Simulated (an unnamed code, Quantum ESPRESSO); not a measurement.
# puckered GeS, 1 layer: the energy at a withheld member of a series

Method. Quantum ESPRESSO 7.5, PBE, GBRV ultrasoft. Cell and atoms are first relaxed; each strained cell is then held and the atoms relax in it. A periodic run with 15 Å of vacuum in the starting cell gives the vacuum levels, and bands follow along a path. The series steps biaxial strain. Energies count from the lowest.

```
biaxial strain  energy (eV)
          -4 %       0.0915
          -3 %       0.0499
          -2 %       0.0217
          -1 %       0.0056
           0 %       0.0000
           1 %       0.0040
           2 %       0.0163
           4 %       0.0618
```

To predict: What is the energy at 3 %?

**Worked estimate.** The rows at 2 % and 4 % give a slope of (0.0618 − (0.0163))/(4 − (2)) = 0.02275, so a straight line gives 0.0391 eV. A parabola through these and the row at 1 % gives 0.0356 eV.

**The withheld run.** 0.0358 eV. The line misses by +0.0033 and the parabola by −0.0002 eV. The parabola does better.

**Limits.** Semilocal gaps are too small; the 1×1 cell can't ripple over many cells under compression as a free sheet would. No spin-orbit coupling.

Wall times in the study that this comes from, which may hold more runs than are used here (PBE, GeS, 4 atoms), all on 4 MPI ranks of Arm Neoverse V1, shared host:

| program | run | k-mesh | cutoff | runs | wall time |
| --- | --- | --- | --- | --- | --- |
| Quantum ESPRESSO's pw.x | relaxation of atoms | 8×8×1 | 50 Ry | 9 | 49 s to 8.7 min each |
| Quantum ESPRESSO's pw.x | SCF | 8×8×1 | 40 Ry | 9 | 34 to 39 s each |
| Quantum ESPRESSO's pp.x | post-processing | – | – | 9 | 1 to 1.1 s each |
| Quantum ESPRESSO's pw.x | bands at fixed density | – | 40 Ry | 9 | 38 to 41 s each |

Each time is that of one step. Some steps read the files of earlier runs, which need not all be listed here.

[Logs are printed without paths, hosts, clocks, repeated set-up lines and the standing remarks that a program may print on its own settings, such as how far it seeks lower states.]
